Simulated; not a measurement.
# Stretching the Cr chain started as a zigzag, part 4 of 4

Wanted: energy, moment and open channels of the Cr chain started as a zigzag from 12 % compression to 30 % stretch.

DFT PBE, plane waves, PAW; relaxation of a chain's period (the session's first sound run).

So far, conductance of the lead as this run defines it (G₀): step 4 (At a set period, period over the relaxed period 0.88 …) 1.00; step 10 (other starting moments, period over the relaxed period 1 …) 1.06; step 12 (other starting moments, period over the relaxed period 1.04 …) 1.22; step 14 (other starting moments, period over the relaxed period 1.08 …) 1.36; step 16 (other starting moments, period over the relaxed period 1.13 …) 1.40.

In doubt: warnings of the run leave room for a lower electronic state, so energies may not be the lowest and differences between runs may mislead.

### 17. At a strained period, period over the relaxed period 1.2, k-mesh 1×1×13

This step: DFT PBE, plane waves, PAW; relaxation at a fixed period.

The period is set to 1.2 times the relaxed one and the atoms relax within it: the two rows can move towards or away from each other, so bond angles take up part of the strain.

The cell differs from the one that the last finished run ended in (c 5.981 → 6.352 Å).

The input, input.yaml:

```yaml
crystal:
  lattice:
    - [9.0, 0.0, 0.0]
    - [0.0, 7.5, 0.0]
    - [0.0, 0.0, 6.3516201522]
  atoms:
    - { symbol: Cr, position: [0.45345501, 0.5, 0.0], spin: 4.19 }
    - { symbol: Cr, position: [0.54654499, 0.5, 0.5], spin: 4.19 }
magnetization:
  spin_polarized: true
kpoints:
  mp_grid: { grid: [1, 1, 13] }
scf:
  occupations: { method: fermi_dirac, width: 0.05 }
hamiltonian:
  xc: pbe
relax:
  max_steps: 40
```

The run is started by

```bash
$ dft run input.yaml --threads 4 --pin off --max-ram 8192MiB --backend cpu --events-out ev --progress --plain --runs-dir out
```

Numbers of over 12 decimals in the logs are rounded to 6 here.

The log of the run:

```text
[...]
Crystal: 2 atoms, lattice volume = 428.734 Å³
Basis set: ecut = 420 eV, 8419 PW (Γ), exchange–correlation on 128×108×90 points (8 copies of the dense FFT grid, shifted against one another)
Bands: 23, of which v1, the nominal top of the filled ones, is band 14 counted from 1 (13 counted from 0)
Symmetry: 8 space group operations
[...]
k-points: 7 of 13
[...]
--- Forces (eV/Å), atoms counted from 1 ---
  atom   1  Cr    -0.00154856     0.00000000     0.00000000
  atom   2  Cr     0.00154856     0.00000000     0.00000000
  max |Σ_I F_I| component: 2.17e-19 eV/Å
--- Relaxed structure (5 steps of the walk, 5 accepted, 0 SCFs on fresh bases) ---
  F+E_penalty+E_count = -6748.35332439 eV   max|allowed force component| = 1.549e-3 eV/Å
  atoms:
    - { symbol: Cr, position: [0.500417, 0.5, 0.0] }
    - { symbol: Cr, position: [0.499583, 0.5, 0.5] }
[key lines of the parts left out:]
SCF converged after 6 iterations
Magnetization: 10.3961 μB (19.1981 up, 8.8019 down)
Free energy (F): -6748.353324 eV
Fermi energy:    -2.601297 eV
```

It took 10 s on 4 threads of Arm Neoverse V2, shared host; peak memory 0.69 GiB.

The relaxation ends 47 meV an atom lower, with a largest force component of 0.0015 eV/Å.

### 18. The chain at a fixed length, period over the relaxed period 1.2, k-mesh 1×1×13

This step: DFT PBE, plane waves, PAW; channels and complex bands of a perfect chain.

The period is set to 1.2 times the relaxed one: the two rows can move towards or away from each other, so bond angles take up part of the strain.

input.yaml, the sections that differ from step 17:

```yaml
crystal:
  lattice:
    - [9.0, 0.0, 0.0]
    - [0.0, 7.5, 0.0]
    - [0.0, 0.0, 6.3516201522]
  atoms:
    - { symbol: Cr, position: [0.5004165515, 0.5, 0.0], spin: 4.51 }
    - { symbol: Cr, position: [0.4995834485, 0.5, 0.5], spin: 4.51 }
output:
  transmission:
    e_range: [-2, 2]
    de: 0.035
    kmesh: [1, 1]
    reduced_basis: true
    leads: [[0, 0]]
  stress: true
# magnetization, kpoints, scf, hamiltonian: as in step 17
# relax: removed
```

The log of the run:

```text
[...]
Crystal: 2 atoms, lattice volume = 428.734 Å³
Basis set: ecut = 420 eV, 8419 PW (Γ)
Bands: 23, of which v1, the nominal top of the filled ones, is band 14 counted from 1 (13 counted from 0)
Symmetry: 8 space group operations
[...]
k-points: 7 of 13
[...]
Starting moments: Σ|m| = 9.02 μB on 2 of 2 sites
[...]
--- Transmission ---
  basis      : 595 plane waves across, 8 finite elements along
  points     : 1, standing for a mesh of 1 x 1
[...]
crystal 0  : Cr2, at the sites [0, 0], period 6.3516 Å: whole cells are its period
[...]
filled         : 13.6 meV over the level at which it is neutral
    channels       : 3.000000e0 up, 1.000000e0 down
[...]
[key lines of the parts left out:]
SCF converged after 10 iterations
Magnetization: 10.3962 μB (19.1981 up, 8.8019 down)
Free energy (F): -6748.353385 eV
Fermi energy:    -2.601499 eV
P = ⅓ Tr σ = -0.5019 GPa (-5.019 kbar)
```

The job ended after 32 s (4 threads; peak memory 0.69 GiB; 2 min of CPU time).

At the computed energy nearest the Fermi level there are 3 spin-up and 1 spin-down channels, and the thermal average gives 1.49 G₀. The change of length costs 0.347 eV a cell and leaves an absolute moment of 10.40 μB a cell.

### 19. Strain along the wire, period over the relaxed period 1.3, k-mesh 1×1×12

This step: DFT PBE, plane waves, PAW; relaxation at a fixed period.

The period is set to 1.3 times the relaxed one and the atoms relax within it: the two rows can move towards or away from each other, so bond angles take up part of the strain.

The cell differs from the one that the last finished run ended in (c 6.352 → 6.881 Å).

input.yaml, the sections that differ from step 18:

```yaml
crystal:
  lattice:
    - [9.0, 0.0, 0.0]
    - [0.0, 7.5, 0.0]
    - [0.0, 0.0, 6.8809218316]
  atoms:
    - { symbol: Cr, position: [0.45345501, 0.5, 0.0], spin: 4.19 }
    - { symbol: Cr, position: [0.54654499, 0.5, 0.5], spin: 4.19 }
kpoints:
  mp_grid: { grid: [1, 1, 12] }
relax:
  max_steps: 40
# magnetization, scf, hamiltonian: as in step 18
# output: removed
```

The log of the run:

```text
[...]
Crystal: 2 atoms, lattice volume = 464.462 Å³
Basis set: ecut = 420 eV, 9105 PW (Γ), exchange–correlation on 128×108×96 points (8 copies of the dense FFT grid, shifted against one another)
Bands: 23, of which v1, the nominal top of the filled ones, is band 14 counted from 1 (13 counted from 0)
Symmetry: 8 space group operations
[...]
k-points: 7 of 12
[...]
--- Forces (eV/Å), atoms counted from 1 ---
  atom   1  Cr     0.00297752     0.00000000     0.00000000
  atom   2  Cr    -0.00297752     0.00000000     0.00000000
  max |Σ_I F_I| component: 0.00e0 eV/Å
--- Relaxed structure (5 steps of the walk, 5 accepted, 0 SCFs on fresh bases) ---
  F+E_penalty+E_count = -6748.04824685 eV   max|allowed force component| = 2.978e-3 eV/Å
  atoms:
    - { symbol: Cr, position: [0.498895, 0.5, 0.0] }
    - { symbol: Cr, position: [0.501105, 0.5, 0.500000] }
[key lines of the parts left out:]
SCF converged after 6 iterations
Magnetization: 10.6413 μB (19.3207 up, 8.6793 down)
Free energy (F): -6748.048247 eV
Fermi energy:    -2.657973 eV
```

Wall time 12 s (4 threads); peak memory 0.73 GiB.

The relaxation ends 51 meV an atom lower, with a largest force component of 0.0030 eV/Å.

### 20. Side by side

Times are for 4 threads of Arm Neoverse V2, shared host. The runs compared:

```
no.  period over the relaxed period  k-mesh  free energy less the lowest (eV)  total moment (μB)   time  memory (GiB)
  1                            0.88  1×1×18                           0.09825              10.07  9.2 s          0.61
  2                            0.92  1×1×17                           0.05534              10.03  6.7 s          0.61
  3                            0.96  1×1×16                           0.01580              10.10  5.8 s          0.62
  4                               1  1×1×16                                 0              10.13  3.5 s          0.64
  5                            1.04  1×1×15                           0.01695              10.21  6.8 s          0.64
  6                            1.08  1×1×14                           0.06553              10.22  7.3 s          0.65
  7                            1.13  1×1×14                            0.1621              10.31  8.4 s          0.66
  8                             1.2  1×1×13                            0.3383              10.40   10 s          0.69
  9                             1.3  1×1×12                            0.6434              10.64   12 s          0.73
```

### 21. The chain at a fixed length, period over the relaxed period 1.3, k-mesh 1×1×12

This step: DFT PBE, plane waves, PAW; channels and complex bands of a perfect chain.

The period is set to 1.3 times the relaxed one: the two rows can move towards or away from each other, so bond angles take up part of the strain.

input.yaml, the sections that differ from step 19:

```yaml
crystal:
  lattice:
    - [9.0, 0.0, 0.0]
    - [0.0, 7.5, 0.0]
    - [0.0, 0.0, 6.8809218316]
  atoms:
    - { symbol: Cr, position: [0.4988948982, 0.5, 0.0], spin: 4.72 }
    - { symbol: Cr, position: [0.5011051018, 0.5, 0.5], spin: 4.72 }
output:
  transmission:
    e_range: [-2, 2]
    de: 0.035
    kmesh: [1, 1]
    reduced_basis: true
    leads: [[0, 0]]
  stress: true
# magnetization, kpoints, scf, hamiltonian: as in step 19
# relax: removed
```

The log of the run:

```text
[...]
Crystal: 2 atoms, lattice volume = 464.462 Å³
Basis set: ecut = 420 eV, 9105 PW (Γ)
Bands: 23, of which v1, the nominal top of the filled ones, is band 14 counted from 1 (13 counted from 0)
Symmetry: 8 space group operations
[...]
k-points: 7 of 12
[...]
Starting moments: Σ|m| = 9.44 μB on 2 of 2 sites
[...]
--- Transmission ---
  basis      : 595 plane waves across, 9 finite elements along
  points     : 1, standing for a mesh of 1 x 1
[...]
crystal 0  : Cr2, at the sites [0, 0], period 6.8809 Å: whole cells are its period
[...]
filled         : 38.3 meV over the level at which it is neutral
    channels       : 1.000000e0 up, 1.000000e0 down
[...]
[key lines of the parts left out:]
SCF converged after 11 iterations
Magnetization: 10.6413 μB (19.3206 up, 8.6794 down)
Free energy (F): -6748.048297 eV
Fermi energy:    -2.657996 eV
P = ⅓ Tr σ = -0.5158 GPa (-5.158 kbar)
```

Run time: 44 s. Hardware: 4 threads; peak memory 0.72 GiB; 2.6 min of CPU time.

The open channels of the lead by energy, zero at the Fermi level:

```
energy (eV)  spin up  spin down
     -2.000        1          0
     -1.790        1          0
     -1.615        1          0
     -1.405        1          0
     -1.195        1          0
     -0.985        1          0
     -0.810        1          0
     -0.600        3          0
     -0.390        6          1
     -0.215        3          1
     -0.005        1          1
      0.205        1          1
      0.415        1          1
      0.590        1          1
      0.800        1          1
      1.010        1          1
      1.185        1          1
      1.395        1          1
      1.605        0          1
      1.815        0          1
```

At the computed energy nearest the Fermi level there are 1 spin-up and 1 spin-down channels, and the thermal average gives 1.07 G₀. The change of length costs 0.653 eV a cell and leaves an absolute moment of 10.64 μB a cell.

### 22. Side by side

Times are for 4 threads of Arm Neoverse V2, shared host. Results by setting:

```
no.  period over the relaxed period  conductance of the lead as this run defines it (G₀)  absolute moment (μB)  energy at zero smearing less the lowest (eV)  time  memory (GiB)
  1                            0.88                                                1.000                 10.07                                       0.09539  52 s          0.69
  2                            0.92                                                1.000                 10.03                                       0.05288  49 s          0.67
  3                            0.96                                                1.001                 10.10                                       0.01367  50 s           0.7
  4                               1                                                1.061                 10.13                                             0  45 s          0.66
  5                            1.04                                                1.217                 10.21                                       0.01908  43 s          0.65
  6                            1.08                                                1.360                 10.23                                       0.06950  45 s          0.65
  7                            1.13                                                1.404                 10.31                                        0.1687  35 s          0.67
  8                             1.2                                                1.485                 10.40                                        0.3468  32 s          0.69
  9                             1.3                                                1.074                 10.64                                        0.6527  44 s          0.72
```

### 23. A repeat with changed settings

This step: DFT PBE, plane waves, PAW; channels and complex bands of a perfect chain; changed: output.transmission.temperature = 150.0, output.transmission.reduced_basis = false.

The atoms of the run at the relaxed period are kept and the input is varied, to see whether the result depends on it.

input.yaml, the sections that differ from step 21:

```yaml
crystal:
  lattice:
    - [9.0, 0.0, 0.0]
    - [0.0, 7.5, 0.0]
    - [0.0, 0.0, 5.2930167935]
  atoms:
    - { symbol: Cr, position: [0.45345501, 0.5, 0.0], spin: 4.2 }
    - { symbol: Cr, position: [0.54654499, 0.5, 0.5], spin: 4.2 }
kpoints:
  mp_grid: { grid: [1, 1, 16] }
output:
  transmission:
    e_range: [-2, 2]
    de: 0.035
    kmesh: [1, 1]
    reduced_basis: false
    leads: [[0, 0]]
    temperature: 150.0
  stress: true
# magnetization, scf, hamiltonian: as in step 21
```

The log of the run:

```text
[...]
Crystal: 2 atoms, lattice volume = 357.279 Å³
Basis set: ecut = 420 eV, 7003 PW (Γ)
Bands: 23, of which v1, the nominal top of the filled ones, is band 14 counted from 1 (13 counted from 0)
Symmetry: 8 space group operations
[...]
k-points: 9 of 16
[...]
Starting moments: Σ|m| = 8.4 μB on 2 of 2 sites
[...]
SCF iter   8: F=-6748.691679 eV  HF=-6748.691679 eV  |F-HF|=1.06e-8  |Δ(HF+E_count)|=   3.42e-7  Δρ=2.69e-6 (↑2.69e-6 ↓1.78e-6)  dr2=4.00e-8  dr2_m=7.93e-9  M=10.130 μB ∫|m|=10.132 μB  ethr=3.55e-10  ⟨swp⟩=3.6  Hψ=1551  notcnv=0
SCF 1 converged in 8 iterations: F = -6748.691679 eV  dr2 = 4.00e-8
[...]
transmission: 7 of 14 steps passed
transmission: 14 of 14 steps passed
SCF converged after 8 iterations
Magnetization: 10.1301 μB (19.0651 up, 8.9349 down)
Absolute magnetization: 10.1321 μB (∫|ρ↑−ρ↓|)
[...]
Per-site moments (μB) at R_I (Å): [(4.195206, 1.145082), (4.195206, 1.145082)]
Free energy (F): -6748.691679 eV
[...]
Internal energy: -6748.675580 eV  (E = F + TS)
E sigma→0 (E₀):  -6748.683630 eV
Entropy (-TS):   -0.016099 eV (-8.050 meV/atom)
Fermi energy:    -2.086888 eV
[...]
--- Stress (GPa, compression-positive) ---
       -0.046927       0.000000       0.000000
        0.000000      -0.167300       0.000000
        0.000000       0.000000       0.002495
  P = ⅓ Tr σ = -0.0706 GPa (-0.706 kbar)
--- Band table (eV; the first three rows and the last of 18) ---
  k-point 0 ↑: bands = [... 10 lower, -3.2608, -3.2430, -2.9723, -2.9355, -2.9158, -2.8431, -2.7499, -2.4849, ... 5 higher]
  k-point 1 ↑: bands = [... 10 lower, -3.3267, -3.1756, -3.0478, -2.9294, -2.9001, -2.7915, -2.7592, -2.4846, ... 5 higher]
  k-point 2 ↑: bands = [... 10 lower, -3.3910, -3.1755, -3.1078, -2.9115, -2.8520, -2.7871, -2.7347, -2.4857, ... 5 higher]
  k-point 8 ↓: bands = [... 10 lower, -0.4513, -0.4513, 0.0628, 0.0628, 0.7356, 0.7356, 1.0359, 1.0359, ... 5 higher]
--- Transmission ---
  basis      : 595 plane waves across, 7 finite elements along
  points     : 1, standing for a mesh of 1 x 1
[...]
crystal 0  : Cr2, at the sites [0, 0], period 5.2930 Å: whole cells are its period
[...]
channels       : 1.000000e0 up, 1.000000e0 down
    conductance    : none, the energies end too early or step too widely for 150 K: set another output.transmission.e_range or a lower de, or, where they end at an eighth of basis.ecutwfc, a higher one
```

The job ended after 6 min (4 threads; peak memory 4.6 GiB; 24 min of CPU time).

Numbers from this step:

- energy at zero smearing: -6748.6836 eV
- total moment: 10.13 μB
- absolute moment: 10.13 μB

Table of open channels of the lead by energy, zero at the Fermi level:

```
energy (eV)  spin up  spin down
      -2.00        1          0
      -1.90        1          0
      -1.79        1          0
      -1.69        1          0
      -1.58        1          0
      -1.48        2          0
      -1.37        4          0
      -1.23        4          1
      -1.12        4          1
      -1.02        4          1
      -0.92        4          1
      -0.81        5          1
      -0.70        6          1
      -0.60        3          1
      -0.49        3          1
      -0.39        2          1
      -0.28        2          1
      -0.18        2          1
      -0.07        2          1
      -0.01        1          1
       0.07        1          1
       0.17        1          1
       0.28        1          1
       0.38        1          1
       0.48        1          1
       0.59        1          1
       0.69        1          1
       0.80        1          1
       0.91        1          1
       1.01        2          1
       1.11        2          1
       1.22        0          1
       1.36        0          1
       1.47        2          1
       1.57        3          1
       1.68        3          3
       1.78        3          3
       1.89        3          3
       1.99        3          3
```

It took 6 min against 45 s for the run it varies; the program gives no conductance for this window, step and temperature, so that result is lost.

The total moment, absolute moment, channels at the energy nearest the Fermi level, spin up and channels at the energy nearest the Fermi level, spin down stay within 0.2 % plus 0.001 of the run it varies.

### 24. What came out

| Property | Result |
| --- | --- |
| relaxed cell length | 5.293 Å |
| conductance at period × 0.88 | 1.00 G₀ |
| conductance at period × 1.0 | 1.06 G₀ |
| conductance at period × 1.13 | 1.40 G₀ |
| conductance at period × 1.3 | 1.07 G₀ |
| absolute moment at period × 0.88 | 10.1 μB |
| absolute moment at period × 1.0 | 10.1 μB |
| absolute moment at period × 1.3 | 10.6 μB |

The moment is 10.07 μB at the shortest period and 10.64 μB at the longest. At the relaxed period it forms two rows 0.84 Å apart, with 2.78 Å between atoms of unlike rows and 5.29 Å along a row: a zigzag. Transport is coherent and elastic here: the atoms are frozen, so scattering by vibrations plays no part. No search over magnetic orders was made; another may lie lower. One term of the program's error estimate for a conductance, of a junction or of the perfect wire, reaches 17 % in this session. The program warns that another magnetic order came up in at least one run, so relaxation and transmission may not share one magnetic state, and it may not be the lowest.

[Logs are printed without paths, hosts, clocks, repeated set-up lines and the standing remarks that a program may print on its own settings, such as how far it seeks lower states.]

[Hosts, paths, dates, database ids (printed as entryN), source tags and the programs' standing remarks are cut or masked in the printed files.]
